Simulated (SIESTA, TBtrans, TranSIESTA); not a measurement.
# graphene, current along armchair, 3 cells wide; a Co atom over a ring: electron transport, part 3 of 5

Wanted: T(E) and the current-voltage curve of graphene, current along armchair, 3 cells wide; a Co atom over a ring. The current runs along the third cell vector; the first and last atoms are layers of the leads.

SIESTA 5.4.2, TranSIESTA 5.4.2 and TBtrans 5.4.2; PBE, numerical atomic orbitals (SZ), PseudoDojo norm-conserving files converted to PSML; Green functions with half-infinite leads (the session's first sound run).

So far. Step 4 (T(E) at 0 V): The leads' Fermi level lies at the Dirac point, where hardly a channel is open and T hangs on the transverse mesh, so it is read away from that point, where few mesh points still carry it. At -0.18 eV T is 0.0561 of 0.143 channels. At +0.18 eV T is 0.0711 of 0.143 channels. Step 5 (The open system under bias, case first run, bias 0.2 V): The open region is not held to a fixed charge; it ends 0.026 electron under neutrality, which is small.

### Step 6. Transmission and current under bias, case first run, bias 0.2 V

This step: PBE, numerical atomic orbitals (SZ), PseudoDojo norm-conserving files converted to PSML; open system by non-equilibrium Green functions (TBtrans 5.4.2).

The transmission is formed anew from the Hamiltonian under bias, and the current is its integral weighted by the difference of the leads' Fermi functions.

Input file TBT.fdf:

```
TS.Voltage 0.2 eV
%block TBT.k
  42 0 0 0.0
  0 1 0 0.0
  0 0 1 0.0
%endblock TBT.k
%block TBT.Contour.line
  from -1.515 eV to 1.515 eV
  delta 0.03 eV
  method mid-rule
%endblock TBT.Contour.line
TBT.T.Bulk true
TBT.DOS.Gf true
TBT.T.Eig 0
TBT.Elecs.Eta 0.0001 eV
%include DEV.fdf
```

Launch:

```console
$ OMP_NUM_THREADS=1 mpirun -n 4 tbtrans TBT.fdf > main.tbt0.2.out
```

The program printed:

```text
[set-up: chosen lines alone; mixer, timer, moment and ruler lines and repeats of a warning are left out throughout]
                           *  WELCOME TO TBtrans  *
reinit: Reading from file TBT.fdf
reinit: System Label: DEV
tbt: Number of transport k-points = 22
tbt: Electronic temperature (reference)             =  300.0000 K
tbt: Voltage                                        =    0.2000 Volts
tbt:           >> Electrodes <<
tbt: >> Left
tbt:   Chemical shift                               =    0.100000 eV
tbt:   Electronic temperature                       =  300.000000 K
tbt:   Electrode self-energy imaginary Eta          =  0.1000E-03 eV
tbt: >> Right
tbt:   Chemical shift                               =   -0.100000 eV
tbt:   Electronic temperature                       =  300.000000 K
tbt:   Electrode self-energy imaginary Eta          =  0.1000E-03 eV
ts:              >> TBtrans contour <<
 Left principal cell is perfect!
 Right principal cell is perfect!
Region (49): [A]-device
  [ 25 -- 73 ]
  [ 1 -- 24 ]
  [ 25 -- 39 ]
  [ 74 -- 97 ]
  [ 59 -- 73 ]
Region (4): [TRI] device region
tbt: [memory] sum of electrode and sparse: 2.402 MB
tbt: Estimated file size of DEV.TBT_UP.nc: 3.374 MB
[...]
Currents (ensure entire Fermi function window):
Left -> Right, V [V] / I [A]: 0.200000     V / 0.367475E-06 A
Left -> Right, V [V] / P [W]: 0.200000     V / -.367192E-07 W
[...]
tbt: Estimated file size of DEV.TBT_DN.nc: 3.374 MB
[...]
Currents (ensure entire Fermi function window):
Left -> Right, V [V] / I [A]: 0.200000     V / 0.634041E-07 A
Left -> Right, V [V] / P [W]: 0.200000     V / -.676202E-08 W
```

It took 54 s on 4 MPI ranks of Intel Xeon Platinum 8488C (Sapphire Rapids), shared host; peak memory 0.2 GiB.

Numbers from this step:

```yaml
transmission_of_spin_up: 0.04724
transmission_of_spin_down: 0.007859
current: 4.31e-7 A, both spins
```

Each spin; bias 0.2 V. The transmission by energy, zero at the mean Fermi level:

| energy (eV) | up | down |
| --- | --- | --- |
| -1.500 | 0.897 | 0.227 |
| -1.410 | 0.792 | 0.183 |
| -1.290 | 0.668 | 0.132 |
| -1.200 | 0.589 | 0.122 |
| -1.110 | 0.520 | 0.0887 |
| -0.990 | 0.440 | 0.0472 |
| -0.900 | 0.389 | 0.0377 |
| -0.810 | 0.343 | 0.0339 |
| -0.690 | 0.288 | 0.0332 |
| -0.600 | 0.250 | 0.0328 |
| -0.510 | 0.211 | 0.0311 |
| -0.390 | 0.161 | 0.0268 |
| -0.300 | 0.113 | 0.0199 |
| -0.210 | 0.0562 | 0.0110 |
| -0.090 | 0.0474 | 0.00850 |
| 0.000 | 0.0472 | 0.00786 |
| 0.090 | 0.0468 | 0.00767 |
| 0.210 | 0.0602 | 0.00725 |
| 0.300 | 0.135 | 0.0165 |
| 0.390 | 0.222 | 0.0316 |
| 0.510 | 0.316 | 0.0752 |
| 0.600 | 0.399 | 0.176 |
| 0.690 | 0.465 | 0.317 |
| 0.810 | 0.555 | 0.493 |
| 0.900 | 0.643 | 0.600 |
| 0.990 | 0.736 | 0.706 |
| 1.110 | 0.853 | 0.830 |
| 1.200 | 0.917 | 0.906 |
| 1.290 | 1.01 | 0.997 |
| 1.410 | 1.14 | 1.13 |
| 1.500 | 1.20 | 1.22 |

The current is 0.431 μA for both spins, so I/V is 0.0278 G0. TBtrans prints each spin apart. By hand: Landauer's sum over the window from -0.1 to 0.1 eV: T (mean of the spins) at five even points is 0.0286, 0.0277, 0.0276, 0.0277, 0.0271, Simpson's rule gives a mean of 0.0277, and I ≈ 77.48 µS × 0.0277 × 0.2 V = 0.429 μA, with sharp Fermi edges.

### Step 7. The open system under bias, case first run, bias 0.4 V

This step: PBE, numerical atomic orbitals (SZ), PseudoDojo norm-conserving files converted to PSML; open system by non-equilibrium Green functions (TranSIESTA 5.4.2).

The bias moves on to 0.4 V from the last converged density.

Input file DEV.fdf:

```
SystemLabel DEV
NumberOfAtoms 97
NumberOfSpecies 2
%block ChemicalSpeciesLabel
  1 6 C
  2 27 Co
%endblock ChemicalSpeciesLabel
LatticeConstant 1.0 Ang
%block LatticeVectors
  7.380000 0.000000 0.000000
  0.000000 12.000000 0.000000
  0.000000 0.000000 34.086760
%endblock LatticeVectors
AtomicCoordinatesFormat Ang
%block AtomicCoordinatesAndAtomicSpecies
  0.000000 6.000000 0.355141 1
  2.460000 6.000000 0.355141 1
  4.920000 6.000000 0.355141 1
  0.000000 6.000000 1.775281 1
  2.460000 6.000000 1.775281 1
  4.920000 6.000000 1.775281 1
  1.230000 6.000000 2.485564 1
  3.690000 6.000000 2.485564 1
  6.150000 6.000000 2.485564 1
  1.230000 6.000000 3.905704 1
  3.690000 6.000000 3.905704 1
  6.150000 6.000000 3.905704 1
  0.000000 6.000000 4.615986 1
  2.460000 6.000000 4.615986 1
  4.920000 6.000000 4.615986 1
  0.000000 6.000000 6.036126 1
  2.460000 6.000000 6.036126 1
  4.920000 6.000000 6.036126 1
  1.230000 6.000000 6.746409 1
  3.690000 6.000000 6.746409 1
  6.150000 6.000000 6.746409 1
  1.230000 6.000000 8.166549 1
  3.690000 6.000000 8.166549 1
  6.150000 6.000000 8.166549 1
  0.000000 6.000000 8.876831 1
  2.460000 6.000000 8.876831 1
  4.920000 6.000000 8.876831 1
  0.000000 6.000000 10.296971 1
  2.460000 6.000000 10.296971 1
  4.920000 6.000000 10.296971 1
[... 61 atom lines left out ...]
  1.230000 6.000000 32.311479 1
  3.690000 6.000000 32.311479 1
  6.150000 6.000000 32.311479 1
  1.230000 6.000000 33.731618 1
  3.690000 6.000000 33.731618 1
  6.150000 6.000000 33.731618 1
%endblock AtomicCoordinatesAndAtomicSpecies
%block DM.InitSpin
  45 0.50
  46 2.00
  56 0.50
  58 0.50
  60 0.50
%endblock DM.InitSpin
XC.Functional GGA
XC.Authors PBE
PAO.BasisSize SZ
PAO.EnergyShift 0.01 Ry
PAO.SplitNorm 0.15
Mesh.Cutoff 300 Ry
ElectronicTemperature 300 K
Spin polarized
MaxSCFIterations 120
SCF.MustConverge true
SCF.DM.Tolerance 0.002
SCF.H.Tolerance 0.03 eV
TS.SCF.DM.Tolerance 0.0001
TS.SCF.H.Tolerance 3.675e-04 Ry
SCF.Mixer.Method Pulay
SCF.Mixer.Weight 0.05
SCF.Mixer.History 4
WriteMullikenPop 1
%block kgrid.MonkhorstPack
  10 0 0 0.0
  0 1 0 0.0
  0 0 2 0.0
%endblock kgrid.MonkhorstPack
%block TS.Elecs
  Left
  Right
%endblock TS.Elecs
%block TS.Elec.Left
  HS ELEC.TSHS
  DM-init bulk
  chemical-potential Left
  semi-inf-direction -A3
  electrode-position 1
  bulk true
  Eta 0.0001 eV
  Out-of-core true
  tbt.Out-of-core false
%endblock TS.Elec.Left
%block TS.Elec.Right
  HS ELEC.TSHS
  DM-init bulk
  chemical-potential Right
  semi-inf-direction +A3
  electrode-position end -1
  bulk true
  Eta 0.0001 eV
  Out-of-core true
  tbt.Out-of-core false
%endblock TS.Elec.Right
%block TS.ChemPots
  Left
  Right
%endblock TS.ChemPots
%block TS.ChemPot.Left
  mu V/2
  contour.eq
    begin
      C-Left
      T-Left
    end
%endblock TS.ChemPot.Left
%block TS.Contour.C-Left
  part circle
  from -120.0 eV + V/2 to -10 kT + V/2
  points 40
  method g-legendre
%endblock TS.Contour.C-Left
%block TS.Contour.T-Left
  part tail
  from prev to inf
  points 10
  method g-fermi
%endblock TS.Contour.T-Left
%block TS.ChemPot.Right
  mu -V/2
  contour.eq
    begin
      C-Right
      T-Right
    end
%endblock TS.ChemPot.Right
%block TS.Contour.C-Right
  part circle
  from -120.0 eV - V/2 to -10 kT - V/2
  points 40
  method g-legendre
%endblock TS.Contour.C-Right
%block TS.Contour.T-Right
  part tail
  from prev to inf
  points 10
  method g-fermi
%endblock TS.Contour.T-Right
TS.Elecs.Neglect.Principal true
TS.Contours.Eq.Pole 2.5 eV
%block TS.Contours.nEq
  neq
%endblock TS.Contours.nEq
%block TS.Contour.nEq.neq
  part line
  from -|V|/2 - 5 kT to |V|/2 + 5 kT
  delta 0.02 eV
  method mid-rule
%endblock TS.Contour.nEq.neq
SaveElectrostaticPotential true
DM.UseSaveDM true
SolutionMethod transiesta
TS.Voltage 0.4 eV
TS.SCF.dQ.Converge false
TS.Contours.nEq.Eta 0.005 eV
```

Launch:

```console
$ OMP_NUM_THREADS=1 mpirun -n 4 siesta DEV.fdf > main.scf0.4.out
```

The program printed:

```text
[set-up: chosen lines alone; mixer, timer, moment and ruler lines and repeats of a warning are left out throughout]
                           *  WELCOME TO SIESTA  *
reinit: Reading from file DEV.fdf
reinit: System Label: DEV
Semicore shell(s) with  8 electrons included in the valence for Co
# WARNING: This information might be incomplete!
siesta: System type = slab
initatomlists: Number of atoms, orbitals, and projectors:     97   394   786
redata: Spin configuration                          = collinear
redata: Mesh Cutoff                                 =   300.0000 Ry
[...]
siesta:     Bulk bias =       0.000000
siesta:   Exch.-corr. =   -6202.016846
siesta:  Ion-electron =  -98749.502527
siesta:       Ion-ion =   30125.656850
siesta:       Ekinion =       0.000000
siesta: D3 dispersion =       0.000000
siesta:         Total =  -19727.060251
ts:         E-dN  =      -0.500373
ts:     Band Stru =   -3964.209477
ts:       Kinetic =    7040.690507
ts:      Ion-elec =  -98536.113898
ts:         Total =  -24410.782767
siesta:         Fermi =      -6.439061
[...]
WARNING: BASIS_ENTHALPY and BASIS_HARRIS_ENTHALPY files are deprecated. They will be removed in future releases.
[...]
dhscf: Vacuum level (max, mean) =    0.500984   -0.166960 eV
[...]
Job completed
Job completed
```

Run time: 2.4 min. Hardware: 4 MPI ranks; peak memory 1.4 GiB.

Electrostatic, mean over the points within 1.5 Å of the atoms' projections. The potential energy less that at 0 V, bias 0.4 V by z:

| z (Å) | potential energy less that at 0 V, bias 0.4 V (eV) |
| --- | --- |
| 0 | 0.200 |
| 1 | 0.197 |
| 2 | 0.195 |
| 3 | 0.193 |
| 4 | 0.191 |
| 5 | 0.191 |
| 6 | 0.191 |
| 7 | 0.193 |
| 8 | 0.196 |
| 9 | 0.198 |
| 10 | 0.199 |
| 11 | 0.201 |
| 12 | 0.196 |
| 13 | 0.195 |
| 14 | 0.175 |
| 15 | 0.154 |
| 16 | 0.0903 |
| 17 | 0.0455 |
| 18 | 0.00175 |
| 19 | -0.0318 |
| 20 | -0.0523 |
| 21 | -0.0739 |
| 22 | -0.0911 |
| 23 | -0.110 |
| 24 | -0.131 |
| 25 | -0.161 |
| 26 | -0.180 |
| 27 | -0.181 |
| 28 | -0.181 |
| 29 | -0.184 |
| 30 | -0.187 |
| 31 | -0.191 |
| 32 | -0.194 |
| 33 | -0.198 |

The open region is not held to a fixed charge; it ends 0.020 electron under neutrality, which is small.

### Step 8. Transmission and current under bias, case first run, bias 0.4 V

This step: PBE, numerical atomic orbitals (SZ), PseudoDojo norm-conserving files converted to PSML; open system by non-equilibrium Green functions (TBtrans 5.4.2).

TBT.fdf: that of step 6 with these lines changed.

```diff
@@ -1,2 +1,2 @@
-TS.Voltage 0.2 eV
+TS.Voltage 0.4 eV
 %block TBT.k
```

Launch:

```console
$ OMP_NUM_THREADS=1 mpirun -n 4 tbtrans TBT.fdf > main.tbt0.4.out
```

The program printed:

```text
[set-up: chosen lines alone; mixer, timer, moment and ruler lines and repeats of a warning are left out throughout]
                           *  WELCOME TO TBtrans  *
reinit: Reading from file TBT.fdf
reinit: System Label: DEV
tbt: Number of transport k-points = 22
tbt: Electronic temperature (reference)             =  300.0000 K
tbt: Voltage                                        =    0.4000 Volts
tbt:           >> Electrodes <<
tbt: >> Left
tbt:   Chemical shift                               =    0.200000 eV
tbt:   Electronic temperature                       =  300.000000 K
[...]
Left principal cell is perfect!
 Right principal cell is perfect!
Region (49): [A]-device
  [ 25 -- 73 ]
  [ 1 -- 24 ]
  [ 25 -- 39 ]
  [ 74 -- 97 ]
  [ 59 -- 73 ]
Region (4): [TRI] device region
tbt: [memory] sum of electrode and sparse: 2.402 MB
tbt: Estimated file size of DEV.TBT_UP.nc: 3.374 MB
[...]
Currents (ensure entire Fermi function window):
Left -> Right, V [V] / I [A]: 0.400000     V / 0.128722E-05 A
Left -> Right, V [V] / P [W]: 0.400000     V / -.259244E-06 W
[...]
tbt: Estimated file size of DEV.TBT_DN.nc: 3.374 MB
[...]
Currents (ensure entire Fermi function window):
Left -> Right, V [V] / I [A]: 0.400000     V / 0.202547E-06 A
Left -> Right, V [V] / P [W]: 0.400000     V / -.408359E-07 W
```

Wall time 55 s (4 MPI ranks); peak memory 0.21 GiB.

Each spin; bias 0.4 V. Transmission against energy, zero at the mean Fermi level:

| energy (eV) | up | down |
| --- | --- | --- |
| -1.500 | 0.958 | 0.267 |
| -1.410 | 0.850 | 0.217 |
| -1.290 | 0.718 | 0.161 |
| -1.200 | 0.630 | 0.125 |
| -1.110 | 0.552 | 0.0947 |
| -0.990 | 0.459 | 0.0656 |
| -0.900 | 0.398 | 0.0456 |
| -0.810 | 0.345 | 0.0336 |
| -0.690 | 0.282 | 0.0278 |
| -0.600 | 0.234 | 0.0255 |
| -0.510 | 0.183 | 0.0224 |
| -0.390 | 0.119 | 0.0171 |
| -0.300 | 0.0474 | 0.00749 |
| -0.210 | 0.0471 | 0.00868 |
| -0.090 | 0.0702 | 0.00888 |
| -0.030 | 0.140 | 0.0210 |
| 0.000 | 0.138 | 0.0213 |
| 0.090 | 0.0648 | 0.0113 |
| 0.210 | 0.0475 | 0.00616 |
| 0.300 | 0.0476 | 0.00550 |
| 0.390 | 0.135 | 0.0153 |
| 0.510 | 0.226 | 0.0307 |
| 0.600 | 0.313 | 0.0743 |
| 0.690 | 0.395 | 0.175 |
| 0.810 | 0.484 | 0.365 |
| 0.900 | 0.544 | 0.482 |
| 0.990 | 0.631 | 0.598 |
| 1.110 | 0.755 | 0.741 |
| 1.200 | 0.841 | 0.830 |
| 1.290 | 0.905 | 0.901 |
| 1.410 | 1.02 | 1.02 |
| 1.500 | 1.12 | 1.12 |

The current is 1.49 μA for both spins, so I/V is 0.0481 G0. TBtrans prints each spin apart.

### Step 9. The open system under bias, case first run, bias 0.6 V

This step: PBE, numerical atomic orbitals (SZ), PseudoDojo norm-conserving files converted to PSML; open system by non-equilibrium Green functions (TranSIESTA 5.4.2).

The bias moves on to 0.6 V from the last converged density.

DEV.fdf: that of step 7 with these lines changed.

```diff
@@ -167,3 +167,3 @@
 SolutionMethod transiesta
-TS.Voltage 0.4 eV
+TS.Voltage 0.6 eV
 TS.SCF.dQ.Converge false
```

Launch:

```console
$ OMP_NUM_THREADS=1 mpirun -n 4 siesta DEV.fdf > main.scf0.6.out
```

The program printed:

```text
[set-up: chosen lines alone; mixer, timer, moment and ruler lines and repeats of a warning are left out throughout]
                           *  WELCOME TO SIESTA  *
reinit: Reading from file DEV.fdf
reinit: System Label: DEV
Semicore shell(s) with  8 electrons included in the valence for Co
# WARNING: This information might be incomplete!
siesta: System type = slab
initatomlists: Number of atoms, orbitals, and projectors:     97   394   786
redata: Spin configuration                          = collinear
redata: Mesh Cutoff                                 =   300.0000 Ry
[...]
siesta:     Bulk bias =       0.000000
siesta:   Exch.-corr. =   -6202.025411
siesta:  Ion-electron =  -98747.779976
siesta:       Ion-ion =   30125.656850
siesta:       Ekinion =       0.000000
siesta: D3 dispersion =       0.000000
siesta:         Total =  -19726.917046
ts:         E-dN  =     -24.897550
ts:     Band Stru =   -3965.650588
ts:       Kinetic =    7040.743035
ts:      Ion-elec =  -98534.391347
ts:         Total =  -24410.639563
siesta:         Fermi =      -6.439061
[...]
WARNING: BASIS_ENTHALPY and BASIS_HARRIS_ENTHALPY files are deprecated. They will be removed in future releases.
[...]
dhscf: Vacuum level (max, mean) =    0.600987   -0.168396 eV
[...]
Job completed
Job completed
```

Wall time 1.8 min (4 MPI ranks); peak memory 1.4 GiB.

Electrostatic, mean over the points within 1.5 Å of the atoms' projections. Potential energy less that at 0 V, bias 0.6 V against z:

| z (Å) | potential energy less that at 0 V, bias 0.6 V (eV) |
| --- | --- |
| 0 | 0.300 |
| 1 | 0.296 |
| 2 | 0.292 |
| 3 | 0.289 |
| 4 | 0.287 |
| 5 | 0.285 |
| 6 | 0.285 |
| 7 | 0.287 |
| 8 | 0.290 |
| 9 | 0.289 |
| 10 | 0.285 |
| 11 | 0.284 |
| 12 | 0.281 |
| 13 | 0.282 |
| 14 | 0.246 |
| 15 | 0.192 |
| 16 | 0.0874 |
| 17 | 0.0170 |
| 18 | -0.0413 |
| 19 | -0.0887 |
| 20 | -0.117 |
| 21 | -0.147 |
| 22 | -0.167 |
| 23 | -0.191 |
| 24 | -0.216 |
| 25 | -0.252 |
| 26 | -0.275 |
| 27 | -0.275 |
| 28 | -0.275 |
| 29 | -0.278 |
| 30 | -0.282 |
| 31 | -0.287 |
| 32 | -0.292 |
| 33 | -0.297 |

The open region is not held to a fixed charge; it ends 0.02 electron under neutrality, which is small.

### Step 10. Transmission and current under bias, case first run, bias 0.6 V

This step: PBE, numerical atomic orbitals (SZ), PseudoDojo norm-conserving files converted to PSML; open system by non-equilibrium Green functions (TBtrans 5.4.2).

TBT.fdf: that of step 8 with these lines changed.

```diff
@@ -1,2 +1,2 @@
-TS.Voltage 0.4 eV
+TS.Voltage 0.6 eV
 %block TBT.k
```

Launch:

```console
$ OMP_NUM_THREADS=1 mpirun -n 4 tbtrans TBT.fdf > main.tbt0.6.out
```

The program printed:

```text
[set-up: chosen lines alone; mixer, timer, moment and ruler lines and repeats of a warning are left out throughout]
                           *  WELCOME TO TBtrans  *
reinit: Reading from file TBT.fdf
reinit: System Label: DEV
tbt: Number of transport k-points = 22
tbt: Electronic temperature (reference)             =  300.0000 K
tbt: Voltage                                        =    0.6000 Volts
tbt:           >> Electrodes <<
tbt: >> Left
tbt:   Chemical shift                               =    0.300000 eV
tbt:   Electronic temperature                       =  300.000000 K
[...]
Left principal cell is perfect!
 Right principal cell is perfect!
Region (49): [A]-device
  [ 25 -- 73 ]
  [ 1 -- 24 ]
  [ 25 -- 39 ]
  [ 74 -- 97 ]
  [ 59 -- 73 ]
Region (4): [TRI] device region
tbt: [memory] sum of electrode and sparse: 2.402 MB
tbt: Estimated file size of DEV.TBT_UP.nc: 3.374 MB
[...]
Currents (ensure entire Fermi function window):
Left -> Right, V [V] / I [A]: 0.600000     V / 0.276449E-05 A
Left -> Right, V [V] / P [W]: 0.600000     V / -.841219E-06 W
[...]
tbt: Estimated file size of DEV.TBT_DN.nc: 3.374 MB
[...]
Currents (ensure entire Fermi function window):
Left -> Right, V [V] / I [A]: 0.600000     V / 0.392888E-06 A
Left -> Right, V [V] / P [W]: 0.600000     V / -.121724E-06 W
```

The job ended after 55 s (4 MPI ranks; peak memory 0.22 GiB).

Each spin; bias 0.6 V; set to 0 where a lead has no channel. Table of transmission by energy, zero at the mean Fermi level:

| energy (eV) | up | down |
| --- | --- | --- |
| -1.500 | 0.891 | 0.245 |
| -1.410 | 0.796 | 0.196 |
| -1.290 | 0.675 | 0.142 |
| -1.200 | 0.592 | 0.109 |
| -1.110 | 0.516 | 0.0844 |
| -0.990 | 0.425 | 0.0590 |
| -0.900 | 0.366 | 0.0399 |
| -0.810 | 0.310 | 0.0293 |
| -0.690 | 0.244 | 0.0244 |
| -0.600 | 0.188 | 0.0209 |
| -0.510 | 0.125 | 0.0155 |
| -0.390 | 0.0473 | 0.00687 |
| -0.300 | 0 | 0 |
| -0.210 | 0.0475 | 0.00859 |
| -0.090 | 0.141 | 0.0221 |
| -0.030 | 0.228 | 0.0306 |
| 0.000 | 0.221 | 0.0306 |
| 0.090 | 0.133 | 0.0195 |
| 0.210 | 0.0474 | 0.00605 |
| 0.300 | 0 | 0 |
| 0.390 | 0.0476 | 0.00439 |
| 0.510 | 0.137 | 0.0244 |
| 0.600 | 0.225 | 0.0790 |
| 0.690 | 0.310 | 0.183 |
| 0.810 | 0.402 | 0.338 |
| 0.900 | 0.479 | 0.450 |
| 0.990 | 0.544 | 0.532 |
| 1.110 | 0.662 | 0.663 |
| 1.200 | 0.749 | 0.751 |
| 1.290 | 0.831 | 0.831 |
| 1.410 | 0.926 | 0.922 |
| 1.500 | 1.00 | 1.00 |

The current is 3.16 μA for both spins, so I/V is 0.0679 G0. TBtrans prints each spin apart.

(Continued in part 4 of 5.)

[Logs are printed without paths, hosts, clocks, repeated set-up lines and the standing remarks that a program may print on its own settings, such as how far it seeks lower states.]

[Hosts, paths, dates, database ids (printed as entryN), source tags and the programs' standing remarks are cut or masked in the printed files.]

[The hand estimate by Mott's formula is printed only where it lies within 25 % of the full integral.]
